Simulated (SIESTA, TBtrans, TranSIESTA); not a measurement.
# Transport through 7 atomic layers of GaAs(001), As-terminated, between Pt(100) leads (relaxed at zero bias, lead layers held), part 2 of 4

Which level of theory is enough for the transmission of 7 atomic layers of GaAs(001), As-terminated, between Pt(100) leads (relaxed at zero bias, lead layers held)? The current runs along the third cell vector; the first and last atoms are layers of the leads.

SIESTA 5.4.2, TranSIESTA 5.4.2 and TBtrans 5.4.2; PBE, numerical atomic orbitals (DZP), PseudoDojo norm-conserving files converted to PSML; other levels are named step by step (the session's first sound run).

So far. Step 2 (Relaxation with the leads held): The path lists 6 of the run's 7 geometries; the energy of the last one is missing from the table. From the first geometry to the last the energy changes by -0.355 eV. Step 3 (Bulk run of the lead): SIESTA lists orbital radii in bohr. The longest on the lead's atoms, 6.39 bohr, is 3.38 Å, so two such orbitals overlap up to 6.77 Å; the nearest atoms of layers two apart are 10.12 Å apart.

## (4) The junction at zero bias

This step: PBE, numerical atomic orbitals (DZP), PseudoDojo norm-conserving files converted to PSML; open system by non-equilibrium Green functions (TranSIESTA 5.4.2).

System of this step: 7 atomic layers of GaAs(001), As-terminated, between Pt(100) leads as built, then relaxed. The cell holds 33 atoms: 26 Pt, 4 As and 3 Ga. Its edges and angles: a = 3.970 Å, b = 3.970 Å, c = 36.079 Å, α = 90.0°, β = 90.0°, γ = 90.0°. Regions: left electrode layer, 8 atoms (8 Pt); scattering region, 17 atoms (10 Pt, 4 As and 3 Ga); right electrode layer, 8 atoms (8 Pt). The structure's axis is c.

Now the junction itself. A periodic cycle gives a start, then the density is found from Green functions with open boundaries, summed on a complex contour that starts below the deepest valence shell.

Input file DEV.fdf:

```
SystemLabel DEV
NumberOfAtoms 33
NumberOfSpecies 3
%block ChemicalSpeciesLabel
  1 78 Pt
  2 33 As
  3 31 Ga
%endblock ChemicalSpeciesLabel
LatticeConstant 1.0 Ang
%block LatticeVectors
  3.970000 0.000000 0.000000
  0.000000 3.970000 0.000000
  0.000000 0.000000 36.078631
%endblock LatticeVectors
AtomicCoordinatesFormat Ang
%block AtomicCoordinatesAndAtomicSpecies
  0.000000 0.000000 0.992500 1
  1.985000 1.985000 0.992500 1
  1.985000 0.000000 2.977500 1
  0.000000 1.985000 2.977500 1
  0.000000 0.000000 4.962500 1
  1.985000 1.985000 4.962500 1
  1.985000 0.000000 6.947500 1
  0.000000 1.985000 6.947500 1
  0.000000 0.000000 8.945967 1
  1.985000 1.985000 8.888053 1
  1.985000 -0.000000 10.835308 1
  0.000000 1.985000 11.011672 1
  -0.000000 0.000000 12.554043 2
  1.985000 0.000000 14.142475 3
  1.985000 1.985000 15.589880 2
  -0.000000 1.985000 17.046864 3
  -0.000000 0.000000 18.503800 2
  1.985000 -0.000000 19.952448 3
  1.985000 1.985000 21.541101 2
  1.985000 0.000000 23.260081 1
  0.000000 1.985000 23.084943 1
  -0.000000 -0.000000 25.210334 1
  1.985000 1.985000 25.152356 1
  1.985000 -0.000000 27.142456 1
  0.000000 1.985000 27.169477 1
  0.000000 0.000000 29.131131 1
  1.985000 1.985000 29.131131 1
  1.985000 0.000000 31.116131 1
  0.000000 1.985000 31.116131 1
  0.000000 0.000000 33.101131 1
  1.985000 1.985000 33.101131 1
  1.985000 0.000000 35.086131 1
  0.000000 1.985000 35.086131 1
%endblock AtomicCoordinatesAndAtomicSpecies
XC.Functional GGA
XC.Authors PBE
PAO.BasisSize DZP
PAO.EnergyShift 0.01 Ry
PAO.SplitNorm 0.15
Mesh.Cutoff 300 Ry
ElectronicTemperature 300 K
Spin non-polarized
MaxSCFIterations 200
SCF.MustConverge true
SCF.DM.Tolerance 0.002
SCF.H.Tolerance 0.03 eV
TS.SCF.DM.Tolerance 0.0001
TS.SCF.H.Tolerance 2.205e-04 Ry
SCF.Mixer.Method Pulay
SCF.Mixer.Weight 0.05
SCF.Mixer.History 10
WriteMullikenPop 1
%block kgrid.MonkhorstPack
  8 0 0 0.0
  0 8 0 0.0
  0 0 2 0.0
%endblock kgrid.MonkhorstPack
%block TS.Elecs
  Left
  Right
%endblock TS.Elecs
%block TS.Elec.Left
  HS ELEC.TSHS
  DM-init bulk
  chemical-potential Left
  semi-inf-direction -A3
  electrode-position 1
  bulk true
  Eta 0.0001 eV
  Out-of-core true
  tbt.Out-of-core false
%endblock TS.Elec.Left
%block TS.Elec.Right
  HS ELEC.TSHS
  DM-init bulk
  chemical-potential Right
  semi-inf-direction +A3
  electrode-position end -1
  bulk true
  Eta 0.0001 eV
  Out-of-core true
  tbt.Out-of-core false
%endblock TS.Elec.Right
%block TS.ChemPots
  Left
  Right
%endblock TS.ChemPots
%block TS.ChemPot.Left
  mu V/2
  contour.eq
    begin
      C-Left
      T-Left
    end
%endblock TS.ChemPot.Left
%block TS.Contour.C-Left
  part circle
  from -120.0 eV + V/2 to -10 kT + V/2
  points 40
  method g-legendre
%endblock TS.Contour.C-Left
%block TS.Contour.T-Left
  part tail
  from prev to inf
  points 10
  method g-fermi
%endblock TS.Contour.T-Left
%block TS.ChemPot.Right
  mu -V/2
  contour.eq
    begin
      C-Right
      T-Right
    end
%endblock TS.ChemPot.Right
%block TS.Contour.C-Right
  part circle
  from -120.0 eV - V/2 to -10 kT - V/2
  points 40
  method g-legendre
%endblock TS.Contour.C-Right
%block TS.Contour.T-Right
  part tail
  from prev to inf
  points 10
  method g-fermi
%endblock TS.Contour.T-Right
TS.Elecs.Neglect.Principal true
TS.Contours.Eq.Pole 2.5 eV
%block TS.Contours.nEq
  neq
%endblock TS.Contours.nEq
%block TS.Contour.nEq.neq
  part line
  from -|V|/2 - 5 kT to |V|/2 + 5 kT
  delta 0.02 eV
  method mid-rule
%endblock TS.Contour.nEq.neq
Diag.ParallelOverK true
SaveElectrostaticPotential true
DM.UseSaveDM true
SolutionMethod transiesta
TS.Voltage 0 eV
TS.SCF.dQ.Converge false
TS.Contours.nEq.Eta 0.005 eV
```

Started as:

```bash
> OMP_NUM_THREADS=1 mpirun -n 4 siesta DEV.fdf > dzp.scf0.out
```

The log of the run:

```text
[set-up: chosen lines alone; mixer, timer, moment and ruler lines and repeats of a warning are left out throughout]
                           *  WELCOME TO SIESTA  *
reinit: Reading from file DEV.fdf
reinit: System Label: DEV
Semicore shell(s) with  8 electrons included in the valence for Pt
Semicore shell(s) with 10 electrons included in the valence for As
Semicore shell(s) with 10 electrons included in the valence for Ga
# WARNING: This information might be incomplete!
siesta: System type = bulk
initatomlists: Number of atoms, orbitals, and projectors:     33   620   958
redata: Spin configuration                          = none
redata: Mesh Cutoff                                 =   300.0000 Ry
redata: Max. number of SCF Iter                     =      200
Total number of electrons:   567.000000
siesta: k-grid: Number of k-points = 77
Electrode: Left has very few k-points in the semi-infinite direction, at least 20 is recommended.
ts: Voltage                                         =    0.0000 Volts
ts: Electronic temperature                          =  300.000000 K
ts: Solution method                                 =    BTD
ts:           >> Electrodes <<
ts: >> Left
ts:   Semi-infinite direction for electrode         = negative wrt. E3
ts:   Chemical shift                                =    0.000000 eV
ts:   Electronic temperature                        =  300.000000 K
ts:   Bulk H, S in electrode region                 =    T
ts: >> Right
ts:   Semi-infinite direction for electrode         = positive wrt. E3
ts:   Chemical shift                                =    0.000000 eV
ts:   Electronic temperature                        =  300.000000 K
ts:   Bulk H, S in electrode region                 =    T
ts:            >> Residual contour <<
ts:    Number of poles                              =   16
ts:          >> Equilibrium contour <<
 Left principal cell is perfect!
 Right principal cell is perfect!
Attempting to read DM, EDM from TSDE file... Failed...
Attempting to read DM from file... Failed...
transiesta: Initialization run using siesta
InitMesh: MESH = 48 x 48 x 384 = 884736
InitMesh: Mesh cutoff (required, used) =   300.000   313.087 Ry
[...]
iscf     Eharris(eV)        E_KS(eV)     FreeEng(eV)     dDmax    Ef(eV) dHmax(eV)
   scf:    1  -104175.637515  -108157.464654  -108157.563387  1.006101  0.211221539.725117
   scf:    2    83326.310375   -51879.037429   -51879.076105 19.181328 11.903080**********
   scf:    3  -120296.363166  -109112.858301  -109112.929976 19.270058 -0.074588356.996104
   scf:    4  -110003.444300  -110025.808247  -110025.895745  0.399321  0.294987102.279969
   scf:    5  -109580.232377  -109910.683746  -109910.772988  0.198519  0.039536135.260868
   scf:    6  -110078.133954  -110087.296282  -110087.384968  0.150978 -0.063859 64.239432
   scf:    7  -109938.584476  -110074.630438  -110074.736309  0.231063 -0.975048 64.779163
   scf:    8  -110139.056962  -110113.004819  -110113.110449  0.105145 -1.392986 47.081362
   scf:    9  -110023.464561  -110110.776221  -110110.872595  0.148951 -1.555734 61.596028
   scf:   10  -110132.181549  -110126.402471  -110126.504632  0.092897 -2.039312 49.847077
   scf:   11  -110141.985334  -110142.663682  -110142.771164  0.092106 -2.538138  7.517076
   scf:   12  -110080.694307  -110123.287622  -110123.401341  0.042013 -2.652280 51.763504
   scf:   13  -110142.844567  -110145.469959  -110145.580789  0.056594 -2.691629  3.955516
   scf:   14  -110143.937572  -110145.272381  -110145.383497  0.016098 -2.736035  6.764327
   scf:   15  -110145.845232  -110145.650198  -110145.761452  0.005285 -2.727206  2.319078
   scf:   16  -110145.692442  -110145.703413  -110145.815163  0.003917 -2.732386  0.749915
   scf:   17  -110145.709439  -110145.707815  -110145.819850  0.003883 -2.731820  0.282444
   scf:   18  -110145.712663  -110145.711268  -110145.824168  0.009289 -2.744238  0.246911
   scf:   19  -110145.712856  -110145.712628  -110145.825698  0.003743 -2.742337  0.190851
   scf:   20  -110145.712990  -110145.712881  -110145.826033  0.000826 -2.743304  0.080112
   scf:   21  -110145.712900  -110145.712940  -110145.826149  0.000618 -2.743001  0.093985
   scf:   22  -110145.712890  -110145.712956  -110145.826298  0.000791 -2.744417  0.040221
   scf:   23  -110145.712667  -110145.712894  -110145.826328  0.000792 -2.743033  0.106291
   scf:   24  -110145.712899  -110145.712898  -110145.826359  0.000152 -2.743354  0.087591
[... further lines left out ...]
ts-q:   277.719   142.615     1.337   142.615     1.384  0.548E-01
ts-scf:   10  -129777.928111  -129774.771791  -129774.771791  0.008569 -2.746195  0.371802
ts-q:   277.684   142.615     1.311   142.615     1.361 -0.290E-01
ts-scf:   11  -129772.647225  -129773.733580  -129773.733580  0.018583 -2.746195  0.512442
ts-q:   277.696   142.615     1.328   142.615     1.370  0.869E-02
ts-scf:   12  -129775.342926  -129774.537004  -129774.537004  0.007201 -2.746195  0.102685
ts-q:   277.699   142.615     1.333   142.615     1.374  0.206E-01
ts-scf:   13  -129775.451971  -129774.993215  -129774.993215  0.001770 -2.746195  0.218459
ts-q:   277.692   142.615     1.329   142.615     1.372  0.722E-02
ts-scf:   14  -129775.144079  -129775.070865  -129775.070865  0.005991 -2.746195  0.024331
ts-q:   277.692   142.615     1.328   142.615     1.372  0.644E-02
ts-scf:   15  -129775.014623  -129775.042854  -129775.042854  0.000460 -2.746195  0.019341
ts-q:   277.692   142.615     1.329   142.615     1.372  0.789E-02
ts-scf:   16  -129775.054686  -129775.048606  -129775.048606  0.000757 -2.746195  0.032225
ts-q:   277.693   142.615     1.328   142.615     1.372  0.756E-02
ts-scf:   17  -129774.988026  -129775.018363  -129775.018363  0.000349 -2.746195  0.008156
ts-q:   277.693   142.615     1.328   142.615     1.372  0.775E-02
ts-scf:   18  -129774.955233  -129774.986777  -129774.986777  0.000662 -2.746195  0.015779
ts-q:   277.693   142.615     1.328   142.615     1.372  0.737E-02
ts-scf:   19  -129774.955555  -129774.971215  -129774.971215  0.000168 -2.746195  0.005115
ts-q:   277.693   142.615     1.328   142.615     1.372  0.728E-02
ts-scf:   20  -129774.968326  -129774.969783  -129774.969783  0.000072 -2.746195  0.003477
ts-q:   277.693   142.615     1.328   142.615     1.372  0.726E-02
ts-scf:   21  -129774.969974  -129774.969880  -129774.969880  0.000064 -2.746195  0.002642
SCF Convergence by DM+H criterion
max |DM_out - DM_in|         :     0.0000636941
max |H_out - H_in|      (eV) :     0.0026422687
     Q(TS) - Q(dev)          :     0.0072625738
SCF cycle converged after 21 iterations
[...]
siesta: E_KS(eV) =          -110144.6975
[...]
Max    2.685669    constrained
[...]
Max    2.685669    constrained
[...]
transiesta: Charge distribution, target =    567.00000
Total charge                  [Q]  :    567.00726
Device                        [D]  :    277.69277
Left                          [E1] :   142.61487
Left                 / device [C1] :     1.32800
Right                         [E2] :   142.61487
Right                / device [C2] :     1.37162
Other                         [O]  :      1.38513
Excess charge                [dQ]  :  7.26257E-03
[...]
siesta: Final energy (eV):
siesta:  Band Struct. =  -17840.311428
siesta:       Kinetic =   39771.553985
siesta:       Hartree =   88960.151955
siesta:         Edftu =       0.000000
siesta:       Eso     =       0.000000
siesta:    Ext. field =       0.000000
siesta:         Exch. =  -19860.380238
siesta:         Corr. =   -1242.248310
siesta:     Bulk bias =       0.000000
siesta:   Exch.-corr. =  -21102.628548
siesta:  Ion-electron = -220634.208927
siesta:       Ion-ion =    2860.434051
siesta:       Ekinion =       0.000000
siesta: D3 dispersion =       0.000000
siesta:         Total = -110144.697484
ts:         E-dN  =       0.000000
ts:     Band Stru =   -8308.276017
ts:       Kinetic =   23588.283582
ts:      Ion-elec = -224081.210920
ts:         Total = -129774.969880
siesta:         Fermi =      -2.746195
[...]
WARNING: BASIS_ENTHALPY and BASIS_HARRIS_ENTHALPY files are deprecated. They will be removed in future releases.
[...]
Job completed
Job completed
```

The job ended after 15 min (4 MPI ranks of Arm Neoverse V2, shared host; peak memory 1.5 GiB).

This step gave:

- orbitals: 620
- excess charge of the open region: 0.00726 e

The open region is not held to a fixed charge; it ends 0.0073 electron over neutrality, which is small.

## (5) Transmission at zero bias

This step: PBE, numerical atomic orbitals (DZP), PseudoDojo norm-conserving files converted to PSML; open system by non-equilibrium Green functions (TBtrans 5.4.2).

With the Hamiltonian fixed, the transmission follows on an energy grid along the real axis; no further self-consistency is needed.

Input file TBT.fdf:

```
TS.Voltage 0 eV
%block TBT.k
  14 0 0 0.0
  0 14 0 0.0
  0 0 1 0.0
%endblock TBT.k
%block TBT.Contour.line
  from -0.62 eV to 0.62 eV
  delta 0.04 eV
  method mid-rule
%endblock TBT.Contour.line
TBT.T.Bulk true
TBT.DOS.Gf true
TBT.T.Eig 0
TBT.Elecs.Eta 0.0001 eV
%include DEV.fdf
```

Started as:

```bash
> OMP_NUM_THREADS=1 mpirun -n 4 tbtrans TBT.fdf > dzp.tbt0.out
```

The log of the run:

```text
[set-up: chosen lines alone; mixer, timer, moment and ruler lines and repeats of a warning are left out throughout]
                           *  WELCOME TO TBtrans  *
reinit: Reading from file TBT.fdf
reinit: System Label: DEV
tbt: Number of transport k-points = 100
tbt: Electronic temperature (reference)             =  300.0000 K
tbt: No applied bias
tbt:           >> Electrodes <<
tbt: >> Left
tbt:   Chemical shift                               =    0.000000 eV
tbt:   Electronic temperature                       =  300.000000 K
tbt:   Electrode self-energy imaginary Eta          =  0.1000E-03 eV
tbt: >> Right
tbt:   Chemical shift                               =    0.000000 eV
tbt:   Electronic temperature                       =  300.000000 K
tbt:   Electrode self-energy imaginary Eta          =  0.1000E-03 eV
ts:              >> TBtrans contour <<
 Left principal cell is perfect!
 Right principal cell is perfect!
Region (17): [A]-device
  [ 9 -- 25 ]
  [ 1 -- 8 ]
  [ 9 -- 14 ]
  [ 26 -- 33 ]
  [ 19 -- 25 ]
Region (3): [TRI] device region
tbt: [memory] sum of electrode and sparse: 13.830 MB
tbt: Estimated file size of DEV.TBT.nc: 7.377 MB
[...]
Currents (ensure entire Fermi function window):
Left -> Right, V [V] / I [A]:  0.00000     V /  0.00000     A
Left -> Right, V [V] / P [W]:  0.00000     V /  0.00000     W
```

The job ended after 4.6 min (4 MPI ranks; peak memory 0.24 GiB).

Numbers from this step:

| Quantity | Value |
| --- | --- |
| transmission at the Fermi level | 0.2803 |
| open channels of the lead | 4.118 |
| conductance | 0.2791 G₀ |
| conductance per area | 1.37e14 S/m² |

One spin. The transmission by energy, zero at the Fermi level:

```tsv
energy (eV)	transmission
-0.600	0.188
-0.560	0.205
-0.520	0.223
-0.480	0.240
-0.440	0.260
-0.400	0.256
-0.360	0.314
-0.320	0.326
-0.280	0.327
-0.240	0.326
-0.200	0.313
-0.160	0.310
-0.120	0.311
-0.080	0.294
-0.040	0.270
0.000	0.280
0.040	0.277
0.080	0.282
0.120	0.277
0.160	0.287
0.200	0.292
0.240	0.287
0.280	0.292
0.320	0.302
0.360	0.225
0.400	0.241
0.440	0.226
0.480	0.215
0.520	0.221
0.560	0.216
0.600	0.244
```

At the mean Fermi level; k in fractions of b1, b2. Transmission by k, the first 40 of 100 rows:

```tsv
k1	k2	weight	t
-0.4286	0	0.0102	0.552
-0.3571	0	0.0102	0.4328
-0.2857	0	0.0102	0.3758
-0.2143	0	0.0102	0.6127
-0.1429	0	0.0102	0.614
-0.07143	0	0.0102	0.7697
0	0	0.005102	0.8948
0.5	0	0.005102	0.5595
-0.4286	0.07143	0.0102	0.8138
-0.3571	0.07143	0.0102	0.5317
-0.2857	0.07143	0.0102	0.3602
-0.2143	0.07143	0.0102	0.73
-0.1429	0.07143	0.0102	0.08496
-0.07143	0.07143	0.0102	0.6165
0	0.07143	0.0102	0.7598
0.07143	0.07143	0.0102	0.6165
0.1429	0.07143	0.0102	0.08496
0.2143	0.07143	0.0102	0.73
0.2857	0.07143	0.0102	0.3602
0.3571	0.07143	0.0102	0.5317
0.4286	0.07143	0.0102	0.8138
0.5	0.07143	0.0102	0.8814
-0.4286	0.1429	0.0102	0.2723
-0.3571	0.1429	0.0102	0.153
-0.2857	0.1429	0.0102	0.09107
-0.2143	0.1429	0.0102	0.2981
-0.1429	0.1429	0.0102	0.4585
-0.07143	0.1429	0.0102	0.08976
0	0.1429	0.0102	0.9899
0.07143	0.1429	0.0102	0.08976
0.1429	0.1429	0.0102	0.4585
0.2143	0.1429	0.0102	0.2981
0.2857	0.1429	0.0102	0.09107
0.3571	0.1429	0.0102	0.153
0.4286	0.1429	0.0102	0.2723
0.5	0.1429	0.0102	0.3643
-0.4286	0.2143	0.0102	0.006635
-0.3571	0.2143	0.0102	0.02069
-0.2857	0.2143	0.0102	0.02815
-0.2143	0.2143	0.0102	0.06575
```

Mulliken DOS an atom, one spin over height of the atomic layer and energy from the Fermi level.

Ten even steps from '_' (0.06 states/eV) to '@' (1.61 states/eV), each cell a mean:
```
________________________
......__________________
....______________..____
::..______________....__
::..______________......
--::..__________..::::::
--::______________::::--
--::______________------
==..______________..--++
==::______________::==++
##@@..____________==%%##
##@@..____________==@@%%
++::______________::++##
**--______________::++##
**--______________--**%%
**--______________--++**
++--______________--++++
++--______________--++++
++--______________--====
++--______________--====
++--______________--====
++--______________--====
```
Columns: height of the atomic layer (Å) from 8.92 to 27.2 (not evenly spaced); rows upwards: energy from the Fermi level (eV) from -0.6 to 0.6.

One spin. The open channels of the lead by energy, zero at the Fermi level:

```tsv
energy (eV)	open channels of the lead
-0.600	4.26
-0.560	4.46
-0.520	4.26
-0.480	4.26
-0.440	4.26
-0.400	4.26
-0.360	4.38
-0.320	4.53
-0.280	4.67
-0.240	4.79
-0.200	5.02
-0.160	4.99
-0.120	4.89
-0.080	4.75
-0.040	4.44
0.000	4.12
0.040	3.74
0.080	3.53
0.120	3.07
0.160	2.80
0.200	2.47
0.240	2.45
0.280	2.37
0.320	2.37
0.360	1.88
0.400	1.86
0.440	1.87
0.480	1.58
0.520	1.58
0.560	1.58
0.600	1.62
```

One spin; device region. The density of states, device by energy, zero at the Fermi level; read off at these points:

```tsv
energy (eV)	density of states, device (states/eV)
-0.600	7.56
-0.560	8.14
-0.520	7.90
-0.480	7.66
-0.440	7.76
-0.400	7.77
-0.360	8.84
-0.320	8.79
-0.280	8.99
-0.240	10.3
-0.200	10.2
-0.160	9.52
-0.120	8.94
-0.080	8.57
-0.040	8.59
0.000	24.2
0.040	7.77
0.080	7.44
0.120	6.93
0.160	6.46
0.200	6.70
0.240	5.85
0.280	5.49
0.320	5.69
0.360	3.91
0.400	4.11
0.440	3.05
0.480	2.66
0.520	3.92
0.560	2.58
0.600	2.69
```

The conductance is 0.279 G0. By hand: With G0 = 2e²/h = 77.48 µS, G = 0.279 × 77.48 µS = 21.6 µS, a resistance of 46.2 kΩ a cell. Per area that is a resistance of 0.00729 Ω µm², or 6.79 fΩ m² once the contact resistance of the lead's 4.101 channels (thermal mean) is taken off.

## (6) The junction at zero bias, case periodic cell

This step: PBE, numerical atomic orbitals (DZP), PseudoDojo norm-conserving files converted to PSML; periodic run of the junction (SIESTA 5.4.2).

Changed here: periodic cell. A periodic run needs no contour and no self-energies in its cycle; at zero bias it agrees with the open one where the leads screen well.

Changes to DEV.fdf since step 4:

```diff
@@ -60,6 +60,4 @@
 SCF.MustConverge true
-SCF.DM.Tolerance 0.002
-SCF.H.Tolerance 0.03 eV
-TS.SCF.DM.Tolerance 0.0001
-TS.SCF.H.Tolerance 2.205e-04 Ry
+SCF.DM.Tolerance 0.0001
+SCF.H.Tolerance 0.001 eV
 SCF.Mixer.Method Pulay
@@ -157,5 +155,3 @@
 DM.UseSaveDM true
-SolutionMethod transiesta
-TS.Voltage 0 eV
-TS.SCF.dQ.Converge false
-TS.Contours.nEq.Eta 0.005 eV
+SolutionMethod diagon
+TS.HS.Save true
```

Started as:

```bash
> OMP_NUM_THREADS=1 mpirun -n 4 siesta DEV.fdf > periodic.scf0.out
```

The log of the run:

```text
[...]
initatomlists: Number of atoms, orbitals, and projectors:     33   620   958
siesta: k-grid: Number of k-points = 77
Attempting to read DM from file... Failed...
InitMesh: MESH = 48 x 48 x 384 = 884736
[...]
iscf     Eharris(eV)        E_KS(eV)     FreeEng(eV)     dDmax    Ef(eV) dHmax(eV)
[...]
scf:   35  -110145.712820  -110145.712822  -110145.826452  0.000012 -2.474347  0.001556
   scf:   36  -110145.712820  -110145.712821  -110145.826452  0.000017 -2.474371  0.001696
   scf:   37  -110145.712818  -110145.712819  -110145.826452  0.000008 -2.474387  0.001283
   scf:   38  -110145.712817  -110145.712818  -110145.826452  0.000015 -2.474409  0.000928
[...]
SCF Convergence by DM+H criterion
max |DM_out - DM_in|         :     0.0000149295
max |H_out - H_in|      (eV) :     0.0009282456
SCF cycle converged after 38 iterations
siesta:         Total = -110145.712818
siesta:         Fermi =      -2.474409
Job completed
```

The job ended after 12 min (4 MPI ranks; peak memory 1.5 GiB).

Counted from each run's Fermi level, the end layer's on-site energies lie 0.0043 eV from those of the bulk electrode, a small step on average.

[end of part 2 of 4]

[Logs are printed without paths, hosts, clocks, repeated set-up lines and the standing remarks that a program may print on its own settings, such as how far it seeks lower states.]

[Hosts, paths, dates, database ids (printed as entryN), source tags and the programs' standing remarks are cut or masked in the printed files.]

[The hand estimate by Mott's formula is printed only where it lies within 25 % of the full integral.]
